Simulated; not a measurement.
Computed results, one entry a study.

```json
{"subject": "Ti2NOS MXene monolayer in a perpendicular field", "lattice_ang": [[2.9372, 0.0, -0.0], [-1.4686, 2.5437, 0.0], [0.0, 0.0, 22.9329]], "atoms": [["S", 0.3333, 0.6667, 0.3924], ["Ti", 0.6667, 0.3333, 0.4622], ["N", 1.0, 0.0, 0.5125], ["Ti", 0.3333, 0.6667, 0.5646], ["O", 0.6667, 0.3333, 0.6076]], "method": "plane-wave DFT, RPBE-D3(BJ), built-in PAW (and 1 further level or step)", "program": "unnamed code", "settings_of_one_run": "cutoff 420 eV, 18×18×1 k-mesh, smearing width 0.05 eV, 1 layers, stack Ti2NOS MXene monolayer", "cost": "9 runs, 9.8 min in all on 2 threads of Arm Neoverse N1, shared host (the runs of this entry)", "notes": "This run has no spin polarisation although its electron count is odd. The program’s warnings: xc potential rough in thin density. There is no gap over 0.03 eV, with or without the field. The main runs have no spin polarisation; a magnetic state could lie lower and would change these results. RPBE with D3(BJ) overbinds, and the relaxed cell is some per cent too small. The MXene’s terminations sit over the metal atoms of its far layer; the site over carbon or nitrogen, which some compounds prefer, was not run.", "results": {"gap_without_field": "none", "work_function_upper_face": "6.05 eV", "step_between_the_vacuum_levels": "0.614 eV", "equivalent_conductor_thickness_atoms_held": "6.45 Å"}}
```

[Logs are printed without paths, hosts, clocks, repeated set-up lines and the standing remarks that a program may print on its own settings, such as how far it seeks lower states.]

[Hosts, paths, dates, database ids (printed as entryN), source tags and the programs' standing remarks are cut or masked in the printed files.]

[Maps of the electrostatic potential energy from the program leave out the sawtooth potential of an applied field or a dipole correction, so their vacuum need not be flat; planar profiles and work functions include it.]
